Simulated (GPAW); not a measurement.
# 1 ML Fe on W(001), 1 substrate layers: one coupling from two orders, and a test

Aim: get Heisenberg couplings of 1 ML Fe on W(001), 1 substrate layers from the energies of collinear orders, with pencil and paper, and test them on an order left out of the fit.

Main program and level: GPAW 26.7.0; LDA; plane waves with GPAW's PAW setups, scalar-relativistic.

## Step 1: Set-up

The cell holds 2 atoms: 1 W and 1 Fe. Cell: a = 3.165 Å, b = 3.165 Å, c = 15.382 Å, α = 90.0°, β = 90.0°, γ = 90.0°. pseudomorphic film on the substrate's lattice, hard-sphere layer spacings, unrelaxed, 14 A of vacuum. Vacuum lies along c.

## Step 2: The parallel order

All energies count from this run.

The input, order1.py:

```python
import json
import numpy as np
from ase import Atoms
from ase.parallel import paropen, parprint
from gpaw import GPAW

atoms = Atoms(['W', 'Fe'],
    cell=[[3.16469, 0.0, 0.0],
         [0.0, 3.16469, 0.0],
         [0.0, 0.0, 15.382431]],
    scaled_positions=[[0.0, 0.0, 0.455065],
         [0.5, 0.5, 0.544935]],
    pbc=True,
    magmoms=[0.0, 2.8])
atoms.calc = GPAW(mode={'name': 'pw', 'ecut': 550},
    xc='LDA',
    kpts={'size': (8, 8, 1), 'gamma': True},
    occupations={'name': 'fermi-dirac', 'width': 0.05},
    convergence={'density': 1e-05, 'energy': 1e-05},
    maxiter=200,
    symmetry={'tolerance': 1e-4},
    txt='order1.txt')
e = atoms.get_potential_energy(force_consistent=True)
res = {'free_energy': e, 'energy_sigma0': atoms.get_potential_energy(), 'fermi_energy': atoms.calc.get_fermi_level()}
res['moments'] = atoms.get_magnetic_moments().tolist()
res['total'] = atoms.get_magnetic_moment()
parprint('site moments (muB):', np.round(res['moments'], 3))
parprint(f"total moment: {res['total']:.3f} muB")
parprint(f'free energy: {e:.6f} eV')
atoms.calc.write('order1.gpw')
with paropen('results.json', 'w') as f:
    json.dump(res, f)
```

On the command line:

```console
$ OMP_NUM_THREADS=1 mpirun -n 2 gpaw python order1.py > order1.log
```

Log:

```text
site moments (muB): [-0.224  2.481]
total moment: 2.497 muB
free energy: -17.547791 eV

--- order1.txt ---
Input parameters:
  mode=PW(ecut=550),
  convergence={'density': 1e-05, 'energy': 1e-05},
  kpts=MonkhorstPack(size=(8, 8, 1), gamma=True),
  maxiter=200,
  occupations=Occupations(name='fermi-dirac', width=0.05),
  symmetry=Symmetry(tolerance=0.0001),
  xc=XC(name='LDA')

Diagonalizing LCAO Hamiltonian
[...]
|          6 |        -4.936 |     1.000 |        -4.094 |     1.000 |
|          7 |        -3.627 |     1.000 |        -1.756 |     0.946 |
[...]
|         15 |         1.065 |     0.000 |         1.210 |     0.000 |
|         16 |         1.669 |     0.000 |         2.058 |     0.000 |
|         17 |         3.219 |     0.000 |         3.316 |     0.000 |
|         18 |         3.466 |     0.000 |         3.551 |     0.000 |

No gap
No difference between direct/indirect transitions

[key lines of the parts left out:]
Free energy:     -17.547791
Converged in 22 steps
dipole moment: (-11.818246, -11.818246, 0.042042)  # |e|*Ang
Fermi level: -1.612
```

Elapsed: 23 s, on 2 MPI ranks of Intel Xeon 6975P-C (Granite Rapids), shared host; peak memory 0.49 GiB.

Spin moment in the augmentation sphere by atom:

```tsv
atom	spin moment in the augmentation sphere (μB)
W1	-0.22
Fe2	2.48
```

This step gave:

```
magnetization : 2.497 μB
final state   : ferromagnetic
```

After 22 cycles the largest moment stands at 2.48 μB.

## Step 3: The orders used for the fit

The other orders were run with the same settings, on meshes that hold the same points. Free energies (smearing 0.05 eV, its entropy term included) are divided by the number of Fe atoms; q is in fractions of the reciprocal vectors of the first run's cell.

```tsv
order	atoms	mesh	free energy (eV)	eV per Fe	largest moment (μB)
F +	2	8×8×1	-17.5478	-17.5478	2.48
AF q=(1/2,1/2,0) +-	4	4×8×1	-35.2439	-17.6219	2.42
```

## Step 4: Counting neighbours

With E = −Σ J e_i·e_j over ordered pairs of unit vectors, turning a neighbour from parallel to opposed costs 2J a Fe atom. So an order lies 2 Σ n J over the parallel one, n being the opposed neighbours in each shell.

```tsv
shell	distance (Å)	neighbours	opposed in AF q=(1/2,1/2,0) +-	opposed in AF q=(0,1/2,0) +-
J1	3.16	4	4	2
J2	4.48	4	0	4
```

Only J1 is kept.

## Step 5: Solving

```
2 × 4 × J1 = -74.15 meV    (AF q=(1/2,1/2,0) +-)
J1 = -9.27 meV
```

## Step 6: The test

The couplings now give the orders that were left out:

```
2 × 2 × (-9.27) = -37.08 meV    (AF q=(0,1/2,0) +-)
```

The runs themselves:

```tsv
order	atoms	mesh	free energy (eV)	eV per Fe	largest moment (μB)	over the parallel order (meV)	foretold (meV)
AF q=(0,1/2,0) +-	4	8×4×1	-35.3539	-17.6770	2.43	-129.18	-37.08
```

## Step 7: One more shell

The miss asks for the next shell, which takes one more order into the fit and leaves none for a test.

```
2 × 4 × J1 = -74.15 meV    (AF q=(1/2,1/2,0) +-)
2 × 2 × J1 + 2 × 4 × J2 = -129.18 meV    (AF q=(0,1/2,0) +-)
J1 = -9.27 meV
J2 = -11.51 meV
```

## Step 8: Summary of results

* J1 (Fe–Fe at 3.16 Å): -9.27 meV
* largest miss on the orders left out: 92 meV
* J1 with 2 shells: -9.27 meV
* J2 with 2 shells: -11.5 meV

What this shows: The model misses the order left out by 92 meV, 71 % of the span of the orders, so it fails: these couplings alone don't describe the crystal. With the next shell added the couplings are J1 = -9.27 and J2 = -11.51 meV, untested. The first dropped shell that the test feels is J2 at 4.48 Å. The site moments spread by 2.4 % over the orders. In a metal couplings reach far, and the mesh was not tested. The couplings are effective ones: further shells with opposed neighbours are folded into them or show in the miss. No mean-field temperature is given: it needs a model that holds, an unfrustrated order and couplings in all three dimensions.

[Logs and program files are shortened in this print: banners, set-up blocks, solver, clock and traceback lines can be left out without a mark of their own.]

[Logs are printed without paths, hosts, clocks, repeated set-up lines and the standing remarks that a program may print on its own settings, such as how far it seeks lower states.]

[Hosts, paths, dates, database ids (printed as entryN), source tags and the programs' standing remarks are cut or masked in the printed files.]

[Where a cell is said to come from a database of computed structures, the database is the Materials Project.]
